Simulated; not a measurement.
# SiTe2 monolayer (1T): phonon inputs changed

Aim: a phonon run on SiTe2 monolayer (1T) at the usual settings, then tests of other inputs against it.

Calculated with an electronic-structure code; DFT LDA, scalar-relativistic, plane waves, PAW; PAW set soft_1.

Most raw output is cut from this account.

### Step 1. The starting structure

The cell holds 3 atoms: 1 Si and 2 Te. Its edges and angles: a = 3.714 Å, b = 3.714 Å, c = 30.424 Å, α = 90.0°, β = 90.0°, γ = 120.0°. Vacuum lies along c.

### Step 2. Modes at Γ

The cell comes from relaxations at this level that are not shown. The zone centre comes first: it holds the modes that light can see, as far as symmetry allows. No field response is asked, since the mesh shows no gap.

input.yaml reads:

```yaml
crystal:
  lattice:
    - [3.7141666697, 0.0, 0.0]
    - [-1.8570833348, 3.2165626898, 0.0]
    - [0.0, 0.0, 30.424]
  atoms:
    - { symbol: Si, position: [0.0, 0.0, 0.328687878] }
    - { symbol: Te, position: [0.3333333333, 0.6666666667, 0.3816225242] }
    - { symbol: Te, position: [0.6666666667, 0.3333333333, 0.2757532318] }
  periodic: [true, true, false]
kpoints:
  mp_grid: { grid: [18, 18, 1] }
hamiltonian:
  xc: lda
  pseudopotentials: { kind: paw, paw: { folder: soft_1 }, xc_functional: pbe }
scf:
  occupations: { method: methfessel_paxton, width: 0.2 }
output:
  eigenvalues: true
phonons:
  method: dfpt
```

Command:

```bash
dft run input.yaml --threads 8 --pin off --max-ram 16384MiB --backend cpu --events-out ev --progress --plain --runs-dir out
```

Run time: 74 s. Hardware: 8 threads of Arm Neoverse V1, shared host; peak memory 2.4 GiB; 9 min of CPU time.

Numbers from this step:

```yaml
gap_on_the_k_mesh: 0 eV
sum_rule_residual_before_enforcement: 1.30e-4 eV/Å²
point_group: -3m
area_per_atom: 3.982 Å²
highest_optical_mode_at_the_zone_centre_no_lo_to_term: 302.6 cm⁻¹
lowest_optical_zone_centre_mode: 84.23 cm⁻¹
```

Patterns of degenerate modes are one choice out of their space. Modes at Γ, with each element's share of the kinetic energy:

```
mode  frequency (cm⁻¹)  symmetry  Si %  Te %
   1               0.0  acoustic    10    90
   2               0.0  acoustic    10    90
   3               0.0  acoustic    10    90
   4              84.2        Eg     0   100
   5              84.2        Eg     0   100
   6             148.7       A1g     0   100
   7             205.4        Eu    90    10
   8             205.4        Eu    90    10
   9             302.6       A2u    90    10
```

Displacements in mode 5 (84.2 cm⁻¹), the largest set to 1:
```
Si1  0.00  0.00  0.00
Te2 -0.33 -1.00  0.00
Te3  0.33  1.00  0.00
```

Displacements in mode 7 (205.4 cm⁻¹), the largest set to 1:
```
Si1  0.00  1.00  0.00
Te2  0.00 -0.11  0.00
Te3  0.00 -0.11  0.00
```

Before it was imposed, the acoustic sum rule was missed by 1.3e-4 eV/Å². Small misses are needed for a sound result but don't prove that mesh and cutoff are converged. The lowest optical mode is real, 84.2 cm⁻¹.

### Step 3. Phonons on a q mesh

Stability and thermal properties need the whole zone. Linear response on a 6×6×1 q mesh gives force constants as far as a supercell of that size would.

input.yaml, as its differences from that of step 2:

```diff
@@ -21 +21,10 @@
   method: dfpt
+  qmesh: [6, 6, 1]
+  temperatures: { t_max: 1000, t_step: 50 }
+  qpath:
+    path:
+      - [0.0, 0.0, 0.0]
+      - [0.5, 0.0, 0.0]
+      - [0.33333333, 0.33333333, 0.0]
+      - [0.0, 0.0, 0.0]
+    npoints: 10
```

Run time: 18 min. Hardware: 8 threads; peak memory 5.3 GiB; 2.3 h of CPU time.

This step gave:

* sum-rule residual before enforcement: 3.09e-5 eV/Å²
* lowest frequency on the path: 0 cm⁻¹
* highest frequency on the path or at a solved wavevector: 316.2 cm⁻¹
* mean frequency: 144.7 cm⁻¹
* lowest mode on the q mesh (acoustic modes at Γ apart): 11.66 cm⁻¹
* zero-point energy per atom: 26.88 meV
* heat capacity at 300 K: 23.66 J/(mol atoms K)
* vibrational entropy at 300 K: 40.21 J/(mol atoms K)
* edges of the widest gap between branches, on path and mesh: 148.7, 205.4 cm⁻¹

Frequencies (cm⁻¹) solved at each irreducible wavevector; negative means imaginary. Frequencies by wavevector, by row:

```
q in reciprocal lattice units  star  mode 1  mode 2  mode 3  mode 4  mode 5  mode 6  mode 7  mode 8  mode 9
                        0 0 0     1       0       0       0    84.2    84.2   148.7   205.4   205.4   302.6
                   0 0.1667 0     6    11.7    30.9    61.8    86.9     103     140   219.8     244   275.4
                   0 0.3333 0     6    43.8    47.2    78.5    89.7   114.8     128   231.7   251.8   296.9
                     0 -0.5 0     3    52.4    67.4    85.7   101.6   115.7   122.6   239.5   248.7   316.2
              0.1667 0.1667 0     6    31.9    64.6    85.4   101.6   110.2   130.8   230.8   264.8   281.4
              0.1667 0.3333 0    12    56.5    82.1      97   105.5   113.3     119   240.3   252.2   302.9
              0.3333 0.3333 0     2    53.8   101.9   104.8   104.8   109.2   109.2   226.3   282.6   282.6
```

Symmetry leaves 7 wavevectors to solve. The lowest mode among them, the acoustic zeros apart, lies at q = (0, 0.167, 0) and is real, 11.7 cm⁻¹.

### Step 4. Test: a larger cell

The change under test: a larger cell. A larger cell should soften most modes. Against the base run the input also has a 2×2×1 q mesh and a cap on SCF iterations.

input.yaml, the sections that differ from step 3:

```yaml
crystal:
  lattice:
    - [3.9370166698, 0.0, 0.0]
    - [-1.9685083349, 3.4095564512, 0.0]
    - [0.0, 0.0, 32.24944]
  atoms:
    - { symbol: Si, position: [0.0, 0.0, 0.328687878] }
    - { symbol: Te, position: [0.3333333333, 0.6666666667, 0.3816225242] }
    - { symbol: Te, position: [0.6666666667, 0.3333333333, 0.2757532318] }
  periodic: [true, true, false]
scf:
  occupations: { method: methfessel_paxton, width: 0.2 }
  max_iter: 70
phonons:
  method: dfpt
  qmesh: [2, 2, 1]
  temperatures: { t_max: 1000, t_step: 50 }
  qpath:
    path:
      - [0.0, 0.0, 0.0]
      - [0.5, 0.0, 0.0]
      - [0.33333333, 0.33333333, 0.0]
      - [0.0, 0.0, 0.0]
    npoints: 10
# kpoints, hamiltonian, output: as in step 3
```

It took 2.9 min on 8 threads; peak memory 2.6 GiB; 23 min of CPU time.

The run finished. A setting was moved off its sound value on purpose, so it serves as a test and not as the result.

The fault put into the input: a cell 6 % too long on each side.

### Step 5. Test: first element's mass doubled

The change under test: first element's mass doubled. Force constants stay, and frequencies scale with the masses. Against the base run the input also has a 2×2×1 q mesh.

input.yaml, as its differences from that of step 4:

```diff
@@ -2,5 +2,5 @@
   lattice:
-    - [3.9370166698, 0.0, 0.0]
-    - [-1.9685083349, 3.4095564512, 0.0]
-    - [0.0, 0.0, 32.24944]
+    - [3.7141666697, 0.0, 0.0]
+    - [-1.8570833348, 3.2165626898, 0.0]
+    - [0.0, 0.0, 30.424]
   atoms:
@@ -17,3 +17,2 @@
   occupations: { method: methfessel_paxton, width: 0.2 }
-  max_iter: 70
 output:
@@ -31 +30,2 @@
     npoints: 10
+  masses: [{ species: Si, mass: 56.17 }]
```

Wall time 2.5 min (8 threads); peak memory 2.2 GiB.

This step gave:

- sum-rule residual before enforcement: 3.77e-5 eV/Å²
- lowest frequency on the path: -3.175 cm⁻¹
- highest frequency on the path or at a solved wavevector: 228.2 cm⁻¹
- highest optical mode at the zone centre (no LO-TO term): 224.3 cm⁻¹
- lowest mode on the q mesh (acoustic modes at Γ apart): 50.46 cm⁻¹

Frequencies (cm⁻¹) solved at each irreducible wavevector; negative means imaginary. Frequencies by wavevector, by row:

```
q in reciprocal lattice units  star  mode 1  mode 2  mode 3  mode 4  mode 5  mode 6  mode 7  mode 8  mode 9
                        0 0 0     1       0       0       0    84.2    84.2   148.7   152.3   152.3   224.3
                     0 -0.5 0     3    50.5    63.5    85.7   101.6   114.3   122.6   175.7   185.3   228.2
```

With first element's mass doubled the lowest optical mode at Γ goes from 84.2 to 84.2 cm⁻¹ and the highest from 302.6 to 224.3 cm⁻¹.

### Step 6. Test: a typed displacement of 0.01 Å

The change under test: a typed displacement of 0.01 Å. A short step drowns in force noise and a long one picks up anharmonic terms. Against the base run the input also has finite displacements, to which this key belongs, in place of linear response, in a 2×2×1 supercell.

input.yaml, as its differences from that of step 5:

```diff
@@ -20,4 +20,4 @@
 phonons:
-  method: dfpt
-  qmesh: [2, 2, 1]
+  method: fd
+  supercell: [2, 2, 1]
   temperatures: { t_max: 1000, t_step: 50 }
@@ -30,2 +30,2 @@
     npoints: 10
-  masses: [{ species: Si, mass: 56.17 }]
+  amplitude: 0.01
```

Wall time 2.5 min (8 threads); peak memory 5.8 GiB.

This step gave:

| Item | Value |
| --- | --- |
| atoms in the supercell | 12 |
| sum-rule residual before enforcement | 0.005298 eV/Å² |
| lowest frequency on the path | -3.335 cm⁻¹ |
| highest frequency on the path or at a solved wavevector | 316.2 cm⁻¹ |
| highest optical mode at the zone centre (no LO-TO term) | 302.6 cm⁻¹ |

Patterns of degenerate modes are one choice out of their space. The modes at Γ (shares of kinetic energy by element, %):

(Unchanged from step 2.)

With finite displacements and a typed displacement of 0.01 Å in place of linear response, the modes at Γ move by less than 0.1 cm⁻¹.

### Step 7. What came out

```yaml
highest_optical_mode_at_the_zone_centre_no_lo_to_term_base: 303 cm⁻¹
lowest_optical_zone_centre_mode_base: 84.2 cm⁻¹
highest_optical_mode_at_the_zone_centre_no_lo_to_term_first_element_s_mass_doubled: 224 cm⁻¹
lowest_optical_zone_centre_mode_first_element_s_mass_doubled: 84.2 cm⁻¹
highest_optical_mode_at_the_zone_centre_no_lo_to_term_a_typed_displacement_of_0p01_a: 303 cm⁻¹
lowest_optical_zone_centre_mode_a_typed_displacement_of_0p01_a: 84.2 cm⁻¹
```

**Reading.** Of the tests that ran, the largest move (113.4 cm⁻¹) comes with a larger cell. With a larger cell the modes at Γ move by up to 113.4 cm⁻¹, and the result is not to be trusted. With first element's mass doubled the lowest optical mode at Γ goes from 84.2 to 84.2 cm⁻¹ and the highest from 302.6 to 224.3 cm⁻¹. With finite displacements and a typed displacement of 0.01 Å in place of linear response, the modes at Γ move by less than 0.1 cm⁻¹. With no gap, or one that is small against the smearing, the frequencies hang on the k mesh and the smearing, most of all near Kohn anomalies. In a sheet or slab the interpolated bending branch near Γ is rough, since the rotational sum rule isn't imposed. A semilocal functional can close a gap that the real compound would have, so the metallic treatment may be an artefact of the level. Spin-orbit coupling is left out, which can matter for the heavy elements here. The PAW files were made for PBE and serve the other functionals too. A phonon run warned that its eigensolver left some bands unconverged in a pass. The starting cell was built on a prototype and not taken from a measurement. These are harmonic frequencies at zero temperature: anharmonic shifts, linewidths and thermal expansion are left out.

[Logs are printed without paths, hosts, clocks, repeated set-up lines and the standing remarks that a program may print on its own settings, such as how far it seeks lower states.]

[Hosts, paths, dates, database ids (printed as entryN), source tags and the programs' standing remarks are cut or masked in the printed files.]
